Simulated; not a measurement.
# Scatterers in a linear In chain, part 4 of 6

Wanted: T(E), conductance and thermopower of the chain with each of a few defects.

DFT LDA, plane waves, PAW; relaxation of a chain's period (the session's first sound run).

So far, conductance of the junction (G₀): step 5 (transmission between the leads, 14 atoms, defect CC set …) 1.62. Also conductance of the lead as this run defines it (G₀): step 3 (the perfect wire) 3.00.

## Step 7: Relaxation of the scattering region, 13 atoms, defect S placed at the side, top site

This step: DFT LDA, plane waves, PAW; relaxation of a junction in a chain, ends held.

System of this step: linear In chain, S placed at the side, top site. The cell holds 13 atoms: 12 In and 1 S. Its edges and angles: a = 7.500 Å, b = 7.500 Å, c = 32.202 Å, α = 90.0°, β = 90.0°, γ = 90.0°. Regions: held atoms, 7 atoms (7 In); free atoms, 6 atoms (5 In and 1 S). Vacuum lies along a and b. The structure's axis is c.

6 atoms at the defect are free to relax, while 7 stay where the perfect chain has them, so that the ends still repeat as a lead.

input.yaml reads:

```yaml
crystal:
  lattice:
    - [7.5, 0.0, 0.0]
    - [0.0, 7.5, 0.0]
    - [0.0, 0.0, 32.2016613256]
  atoms:
    - { symbol: In, position: [0.5, 0.5, 0.0] }
    - { symbol: In, position: [0.5, 0.5, 0.083333333] }
    - { symbol: In, position: [0.5, 0.5, 0.166666667] }
    - { symbol: In, position: [0.5, 0.5, 0.25] }
    - { symbol: In, position: [0.5, 0.5, 0.333333333] }
    - { symbol: In, position: [0.5, 0.5, 0.416666667] }
    - { symbol: In, position: [0.5, 0.5, 0.5] }
    - { symbol: In, position: [0.5, 0.5, 0.583333333] }
    - { symbol: In, position: [0.5, 0.5, 0.666666667] }
    - { symbol: In, position: [0.5, 0.5, 0.75] }
    - { symbol: In, position: [0.5, 0.5, 0.833333333] }
    - { symbol: In, position: [0.5, 0.5, 0.916666667] }
    - { symbol: S, position: [0.5, 0.819453333, 0.5] }
kpoints:
  mp_grid: { grid: [1, 1, 2] }
scf:
  occupations: { method: fermi_dirac, width: 0.05 }
hamiltonian:
  xc: lda
relax:
  constraints: [{ sites: [0, 1, 2, 3, 9, 10, 11] }]
  f_tol: 0.03
  max_steps: 40
```

Launch:

```
dft run input.yaml --threads 4 --pin off --max-ram 8192MiB --backend cpu --events-out ev --progress --plain --runs-dir out
```

Numbers of over 12 decimals in the logs are rounded to 6 here.

Output:

```text
[...]
Crystal: 13 atoms, lattice volume = 1811.343 Å³
Basis set: ecut = 420 eV, 35507 PW (Γ)
Bands: 98, of which v1, the nominal top of the filled ones, is band 81 counted from 1 (80 counted from 0)
Symmetry: 4 space group operations
[...]
k-points: 2
[...]
SCF iter   1: F=—  HF=-66337.065029 eV  |F-HF|=—  |Δ(HF+E_count)|=         —  Δρ=4.01e-3  dr2=5.07e0  ethr=1.77e-3  ⟨swp⟩=6.0  Hψ=647  notcnv=0  defer=1
[...]
SCF iter   8: F=-66336.850349 eV  HF=-66336.850357 eV  |F-HF|=8.00e-6  |Δ(HF+E_count)|=   1.76e-6  Δρ=1.26e-5  dr2=1.26e-5  ethr=1.39e-8  ⟨swp⟩=3.0  Hψ=604  notcnv=0
SCF 1 converged in 8 iterations: F = -66336.850349 eV  dr2 = 1.26e-5
[...]
relax step   1: F+E_penalty+E_count = -66336.85034939 eV  Δ(F+E_penalty+E_count) = +0.000e0 eV  max|allowed force component| = 6.502e-1 eV/Å  Δτ_max = 0.0000 Å  (8 SCF iters, dr2 threshold 2.25e-5 eV, accepted)
[...]
SCF iter   7: F=-66337.098405 eV  HF=-66337.098424 eV  |F-HF|=1.98e-5  |Δ(HF+E_count)|=   9.51e-6  Δρ=2.06e-5  dr2=2.58e-5  ethr=1.63e-8  ⟨swp⟩=4.0  Hψ=577  notcnv=0
SCF 2 converged in 7 iterations: F = -66337.098405 eV  dr2 = 2.58e-5
[...]
relax step   2: F+E_penalty+E_count = -66337.09840464 eV  Δ(F+E_penalty+E_count) = -2.481e-1 eV  max|allowed force component| = 8.817e-1 eV/Å  Δτ_max = 0.1946 Å  (7 SCF iters, dr2 threshold 2.64e-5 eV, accepted)
SCF iter   1: F=—  HF=-66337.423558 eV  |F-HF|=—  |Δ(HF+E_count)|=         —  Δρ=2.07e-3  dr2=1.34e-1  ethr=1.59e-3  ⟨swp⟩=6.5  Hψ=643  notcnv=0  defer=1
[...]
SCF iter   6: F=-66337.389660 eV  HF=-66337.389692 eV  |F-HF|=3.12e-5  |Δ(HF+E_count)|=   2.79e-5  Δρ=2.56e-5  dr2=4.65e-5  ethr=3.00e-8  ⟨swp⟩=3.0  Hψ=721  notcnv=0
SCF 3 converged in 6 iterations: F = -66337.389660 eV  dr2 = 4.65e-5
relax step   3: F+E_penalty+E_count = -66337.38966047 eV  Δ(F+E_penalty+E_count) = -2.913e-1 eV  max|allowed force component| = 1.977e0 eV/Å  Δτ_max = 0.1933 Å  (6 SCF iters, dr2 threshold 4.86e-5 eV, accepted)
[... from here on, the SCF cycles and remarks between the steps are left out ...]
relax step   4: F+E_penalty+E_count = -66337.88638521 eV  Δ(F+E_penalty+E_count) = -4.967e-1 eV  max|allowed force component| = 1.766e0 eV/Å  Δτ_max = 0.1946 Å  (6 SCF iters, dr2 threshold 1.00e-4 eV, accepted)
relax step   5: F+E_penalty+E_count = -66338.35713739 eV  Δ(F+E_penalty+E_count) = -4.708e-1 eV  max|allowed force component| = 9.593e-1 eV/Å  Δτ_max = 0.1941 Å  (6 SCF iters, dr2 threshold 1.00e-4 eV, accepted)
relax step   6: F+E_penalty+E_count = -66338.68931055 eV  Δ(F+E_penalty+E_count) = -3.322e-1 eV  max|allowed force component| = 5.832e-1 eV/Å  Δτ_max = 0.1947 Å  (6 SCF iters, dr2 threshold 1.00e-4 eV, accepted)
relax step   7: F+E_penalty+E_count = -66338.78343612 eV  Δ(F+E_penalty+E_count) = -9.413e-2 eV  max|allowed force component| = 2.169e-1 eV/Å  Δτ_max = 0.1943 Å  (6 SCF iters, dr2 threshold 1.00e-4 eV, accepted)
relax step   8: F+E_penalty+E_count = -66338.82511203 eV  Δ(F+E_penalty+E_count) = -4.168e-2 eV  max|allowed force component| = 1.369e-1 eV/Å  Δτ_max = 0.2000 Å  (7 SCF iters, dr2 threshold 6.51e-6 eV, accepted)
relax step   9: F+E_penalty+E_count = -66338.85663981 eV  Δ(F+E_penalty+E_count) = -3.153e-2 eV  max|allowed force component| = 3.774e-2 eV/Å  Δτ_max = 0.1946 Å  (7 SCF iters, dr2 threshold 2.59e-6 eV, accepted)
relax step  10: F+E_penalty+E_count = -66338.88225453 eV  Δ(F+E_penalty+E_count) = -2.561e-2 eV  max|allowed force component| = 4.436e-2 eV/Å  Δτ_max = 0.1950 Å  (9 SCF iters, accepted)
relax step  11: F+E_penalty+E_count = -66338.90501913 eV  Δ(F+E_penalty+E_count) = -2.276e-2 eV  max|allowed force component| = 3.531e-2 eV/Å  Δτ_max = 0.1948 Å  (9 SCF iters, accepted)
relax step  12: F+E_penalty+E_count = -66338.92509003 eV  Δ(F+E_penalty+E_count) = -2.007e-2 eV  max|allowed force component| = 2.506e-2 eV/Å  Δτ_max = 0.1982 Å  (9 SCF iters, accepted)
relax step  13: F+E_penalty+E_count = -66338.94077969 eV  Δ(F+E_penalty+E_count) = -1.569e-2 eV  max|allowed force component| = 2.340e-2 eV/Å  Δτ_max = 0.1923 Å  (9 SCF iters, accepted)
relax step  14: F+E_penalty+E_count = -66338.95262551 eV  Δ(F+E_penalty+E_count) = -1.185e-2 eV  max|allowed force component| = 2.544e-2 eV/Å  Δτ_max = 0.1922 Å  (9 SCF iters, accepted)
SCF iter   1: F=—  HF=-66338.975715 eV  |F-HF|=—  |Δ(HF+E_count)|=         —  Δρ=1.61e-3  dr2=6.44e-2  ethr=3.57e-4  ⟨swp⟩=6.0  Hψ=617  notcnv=0  defer=4
[...]
SCF iter   9: F=-66338.960426 eV  HF=-66338.960426 eV  |F-HF|=2.62e-8  |Δ(HF+E_count)|=   5.63e-8  Δρ=1.16e-6  dr2=4.82e-8  ethr=6.17e-11  ⟨swp⟩=5.0  Hψ=583  notcnv=0
SCF 15 converged in 9 iterations: F = -66338.960426 eV  dr2 = 4.82e-8
relax step  15: F+E_penalty+E_count = -66338.96042587 eV  Δ(F+E_penalty+E_count) = -7.800e-3 eV  max|allowed force component| = 2.589e-2 eV/Å  Δτ_max = 0.1950 Å  (9 SCF iters, accepted)
SCF converged after 9 iterations
Free energy (F): -66338.960426 eV
[...]
Internal energy: -66338.826202 eV  (E = F + TS)
E sigma→0 (E₀):  -66338.893314 eV
Entropy (-TS):   -0.134224 eV (-10.325 meV/atom)
Fermi energy:    -1.245159 eV
[...]
--- Forces (eV/Å), atoms counted from 1 ---
  atom   1  In     0.00000000     0.04041739     0.00000000
  atom   2  In     0.00000000    -0.00282755    -0.03150721
  atom   3  In     0.00000000    -0.10422390    -0.28947637
  atom   4  In     0.00000000     0.10540485     0.44449333
  atom   5  In     0.00000000    -0.00676041    -0.00302099
  atom   6  In     0.00000000     0.00253212    -0.02588791
  atom   7  In     0.00000000    -0.02114172     0.00000000
  atom   8  In     0.00000000     0.00253212     0.02588791
  atom   9  In     0.00000000    -0.00676041     0.00302099
  atom  10  In     0.00000000     0.10540485    -0.44449333
  atom  11  In     0.00000000    -0.10422390     0.28947637
  atom  12  In     0.00000000    -0.00282755     0.03150721
  atom  13  S      0.00000000    -0.00755376     0.00000000
  max |Σ_I F_I| component: 2.79e-5 eV/Å
--- Relaxed structure (15 steps of the walk, 15 accepted, 0 SCFs on fresh bases) ---
  F+E_penalty+E_count = -66338.96042587 eV   max|allowed force component| = 2.589e-2 eV/Å
  atoms:
    - { symbol: In, position: [0.5, 0.5, 0.0] }
    - { symbol: In, position: [0.5, 0.5, 0.083333] }
    - { symbol: In, position: [0.5, 0.5, 0.166666667] }
    - { symbol: In, position: [0.5, 0.5, 0.25] }
    - { symbol: In, position: [0.5, 0.337227, 0.331642] }
    - { symbol: In, position: [0.5, 0.390675, 0.428161] }
    - { symbol: In, position: [0.5, 0.154849, 0.5] }
    - { symbol: In, position: [0.5, 0.390675, 0.571839] }
    - { symbol: In, position: [0.5, 0.337227, 0.668358] }
    - { symbol: In, position: [0.5, 0.5, 0.750000] }
    - { symbol: In, position: [0.5, 0.5, 0.833333] }
    - { symbol: In, position: [0.5, 0.5, 0.916667] }
    - { symbol: S, position: [0.5, 0.532926, 0.5] }
```

It took 39 s on 4 threads of Intel Xeon 6975P-C (Granite Rapids), shared host; peak memory 2.1 GiB.

Relaxation path:

| step | energy less that of the first step (eV) | largest force component (eV/Å) |
| --- | --- | --- |
| 1 | 0.0000 | 0.6502 |
| 2 | -0.2481 | 0.8817 |
| 3 | -0.5393 | 1.9770 |
| 4 | -1.0360 | 1.7659 |
| 5 | -1.5068 | 0.9593 |
| 6 | -1.8390 | 0.5832 |
| 7 | -1.9331 | 0.2169 |
| 8 | -1.9748 | 0.1369 |
| 9 | -2.0063 | 0.0377 |
| 10 | -2.0319 | 0.0444 |
| 11 | -2.0547 | 0.0353 |
| 12 | -2.0747 | 0.0251 |
| 13 | -2.0904 | 0.0234 |
| 14 | -2.1023 | 0.0254 |
| 15 | -2.1101 | 0.0259 |

Forces are held to the 4 operations that the run works with; a distortion that breaks them can't arise in this run.

The atoms that moved most (Å):

| atom | dx | dy | dz | length |
| --- | --- | --- | --- | --- |
| In7 | 0.000 | -2.589 | 0.000 | 2.589 |
| S13 | 0.000 | -2.149 | 0.000 | 2.149 |
| In5 | 0.000 | -1.221 | -0.054 | 1.222 |
| In9 | 0.000 | -1.221 | 0.054 | 1.222 |
| In6 | 0.000 | -0.820 | 0.370 | 0.900 |
| In8 | 0.000 | -0.820 | -0.370 | 0.900 |

This step gave:

```
energy at zero smearing : -66338.8933 eV
```

The largest force component on a free atom ends at 0.026 eV/Å, under the limit of 0.03. S ends nearest to In at 2.55 Å, In at 2.55 Å and In at 2.84 Å. 5 atoms of the wire itself, hydrogen apart, moved by over 0.45 Å, up to 2.59 Å.

## Step 8: Transmission, 13 atoms, defect S placed at the side, top site

This step: DFT LDA, plane waves, PAW; transmission of a junction in a chain.

The transmission is computed for this geometry in the same way.

input.yaml reads:

```yaml
crystal:
  lattice:
    - [7.5, 0.0, 0.0]
    - [0.0, 7.5, 0.0]
    - [0.0, 0.0, 32.2016613256]
  atoms:
    - { symbol: In, position: [0.5, 0.5, 0.0] }
    - { symbol: In, position: [0.5, 0.5, 0.083333333] }
    - { symbol: In, position: [0.5, 0.5, 0.166666667] }
    - { symbol: In, position: [0.5, 0.5, 0.25] }
    - { symbol: In, position: [0.5, 0.3372267738, 0.3316420391] }
    - { symbol: In, position: [0.5, 0.3906752251, 0.42816122] }
    - { symbol: In, position: [0.5, 0.1548485776, 0.5] }
    - { symbol: In, position: [0.5, 0.3906752251, 0.57183878] }
    - { symbol: In, position: [0.5, 0.3372267738, 0.6683579609] }
    - { symbol: In, position: [0.5, 0.5, 0.75] }
    - { symbol: In, position: [0.5, 0.5, 0.833333333] }
    - { symbol: In, position: [0.5, 0.5, 0.916666667] }
    - { symbol: S, position: [0.5, 0.5329262053, 0.5] }
kpoints:
  mp_grid: { grid: [1, 1, 4] }
scf:
  occupations: { method: fermi_dirac, width: 0.05 }
hamiltonian:
  xc: lda
output:
  transmission:
    e_range: [-2, 2]
    de: 0.035
    kmesh: [1, 1]
    reduced_basis: true
    leads: [[11, 0]]
  dos: { projected: true, e_range: [-4, 3] }
  write_potential: true
  write_density: true
  volumetric_format: npy
```

Output:

```text
[...]
Crystal: 13 atoms, lattice volume = 1811.343 Å³
Basis set: ecut = 420 eV, 35507 PW (Γ)
Bands: 98, of which v1, the nominal top of the filled ones, is band 81 counted from 1 (80 counted from 0)
Symmetry: 4 space group operations
[...]
k-points: 3 of 4
[...]
SCF iter   1: F=—  HF=-66339.223179 eV  |F-HF|=—  |Δ(HF+E_count)|=         —  Δρ=4.21e-3  dr2=5.45e0  ethr=1.77e-3  ⟨swp⟩=5.3  Hψ=998  notcnv=0  defer=1
[...]
SCF iter  11: F=-66338.957864 eV  HF=-66338.957864 eV  |F-HF|=1.40e-8  |Δ(HF+E_count)|=   2.42e-8  Δρ=7.02e-7  dr2=2.49e-8  ethr=6.17e-11  ⟨swp⟩=12.7  Hψ=823  notcnv=0
SCF 1 converged in 11 iterations: F = -66338.957864 eV  dr2 = 2.49e-8
[...]
transmission: 41 of 246 steps passed
transmission: 82 of 246 steps passed
[...]
transmission: 246 of 246 steps passed
[...]
SCF converged after 11 iterations
Free energy (F): -66338.957864 eV
[...]
Internal energy: -66338.825895 eV  (E = F + TS)
E sigma→0 (E₀):  -66338.891880 eV
Entropy (-TS):   -0.131969 eV (-10.151 meV/atom)
Fermi energy:    -1.238969 eV
[...]
--- Band table (eV) ---
  k-point 0: bands = [... 77 lower, -1.5474, -1.4631, -1.4510, -1.3120, -1.0614, -1.0480, -0.9093, -0.8094, ... 13 higher]
  k-point 1: bands = [... 77 lower, -1.5953, -1.4647, -1.4141, -1.3051, -1.1580, -1.0772, -0.8047, -0.7921, ... 13 higher]
  k-point 2: bands = [... 77 lower, -1.6368, -1.4662, -1.3698, -1.2978, -1.2439, -1.0924, -0.7761, -0.6910, ... 13 higher]
--- Transmission ---
  basis      : 497 plane waves across, 41 finite elements along
  points     : 1, standing for a mesh of 1 x 1
  unconverged: the k-mesh may be too coarse, since an axis without vacuum has one point: set a kmesh with more there, and mesh_tolerance
[...]
filled         : 13.3 meV over the level at which it is neutral
    channels       : 3.000000e0 a spin
[...]
junction   : crystal 0 to crystal 0, 0.64 to 30.16 Å
    transmission   : 6.791989e-1 a spin
[...]
conductance    : 9.3299e13 S/m² at 300 K (9.3302e13 on every other energy)
[...]
resistance     : 8.2983e-3 Ω µm² beyond half of each lead's own
```

It took 28 s on 4 threads; peak memory 2.3 GiB; 1.7 min of CPU time.

This step gave:

```
energy at zero smearing                                      : -66338.8919 eV
transmission at the energy nearest the Fermi level, one spin : 0.6792
step of the lead's Hamiltonian                               : 26.4 meV
conductance of the junction                                  : 0.6773 G₀
```

Table of transmission, one spin by energy, zero at the Fermi level:

energy (eV), transmission, one spin and a bar:
```
   -2.000       0.60 ########
   -1.895       0.40 #####
   -1.790       0.25 ###
   -1.685       0.15 ##
   -1.615       0.11 #
   -1.510       0.06 #
   -1.405       0.03 
   -1.300       0.00 
   -1.195       0.00 
   -1.090       0.00 
   -0.985       0.00 
   -0.915       0.00 
   -0.810       0.00 
   -0.705       0.00 
   -0.600       0.00 
   -0.495       0.02 
   -0.390       0.93 ############
   -0.285       0.05 #
   -0.215       0.43 ######
   -0.110       0.60 ########
   -0.005       0.68 #########
    0.100       0.71 #########
    0.205       0.73 ##########
    0.310       0.74 ##########
    0.415       0.77 ##########
    0.485       0.79 ##########
    0.590       0.83 ###########
    0.695       0.95 #############
    0.800       1.22 ################
    0.905       1.60 #####################
    1.010       1.92 #########################
    1.115       2.09 ############################
    1.185       2.14 ############################
    1.290       2.18 #############################
    1.395       2.20 #############################
    1.500       2.22 #############################
    1.605       2.22 #############################
    1.710       2.22 #############################
    1.815       2.22 #############################
    1.885       2.26 ##############################
```

Open channels of the lead, one spin against energy, zero at the Fermi level:

| energy (eV) | open channels of the lead, one spin |
| --- | --- |
| -2.000 | 1 |
| -1.895 | 1 |
| -1.790 | 1 |
| -1.685 | 1 |
| -1.615 | 1 |
| -1.510 | 1 |
| -1.405 | 1 |
| -1.300 | 1 |
| -1.195 | 0 |
| -1.090 | 0 |
| -0.985 | 0 |
| -0.915 | 0 |
| -0.810 | 1 |
| -0.705 | 1 |
| -0.600 | 1 |
| -0.495 | 1 |
| -0.390 | 1 |
| -0.285 | 2 |
| -0.215 | 3 |
| -0.110 | 3 |
| -0.005 | 3 |
| 0.100 | 3 |
| 0.205 | 3 |
| 0.310 | 3 |
| 0.415 | 3 |
| 0.485 | 3 |
| 0.590 | 3 |
| 0.695 | 3 |
| 0.800 | 3 |
| 0.905 | 3 |
| 1.010 | 3 |
| 1.115 | 3 |
| 1.185 | 3 |
| 1.290 | 3 |
| 1.395 | 3 |
| 1.500 | 3 |
| 1.605 | 3 |
| 1.710 | 3 |
| 1.815 | 3 |
| 1.885 | 3 |

Projected DOS an atom over height of the atomic layer and energy from the Fermi level. Layers: In In In In In In InS In In In In In (hydrogen named only where alone); broadened by a Gaussian of 0.15 eV, since few k-points sample the long cell.

Ten even steps from '0' (0.02 states/eV) to '9' (3.97 states/eV), each cell a mean:
```
111132123111
121222122212
121222222212
323242124232
322342024322
333331013333
455431013455
322221012222
001111011110
000000000000
000000000000
000000000000
000000000000
000000000000
000001310000
000001910000
000001510000
000001110000
000000000000
000000000000
000000000000
000000000000
```
Columns: height of the atomic layer (Å) from 0 to 29.5 (not evenly spaced); rows upwards: energy from the Fermi level (eV) from -3.98 to 1.47.

The conductance is 0.677 G₀, with 3 channels a spin open in the lead. The lead's Hamiltonian steps by 26.4 meV, which the program calls too much for a lead.

[end of part 4 of 6]

[Logs are printed without paths, hosts, clocks, repeated set-up lines and the standing remarks that a program may print on its own settings, such as how far it seeks lower states.]

[Hosts, paths, dates, database ids (printed as entryN), source tags and the programs' standing remarks are cut or masked in the printed files.]
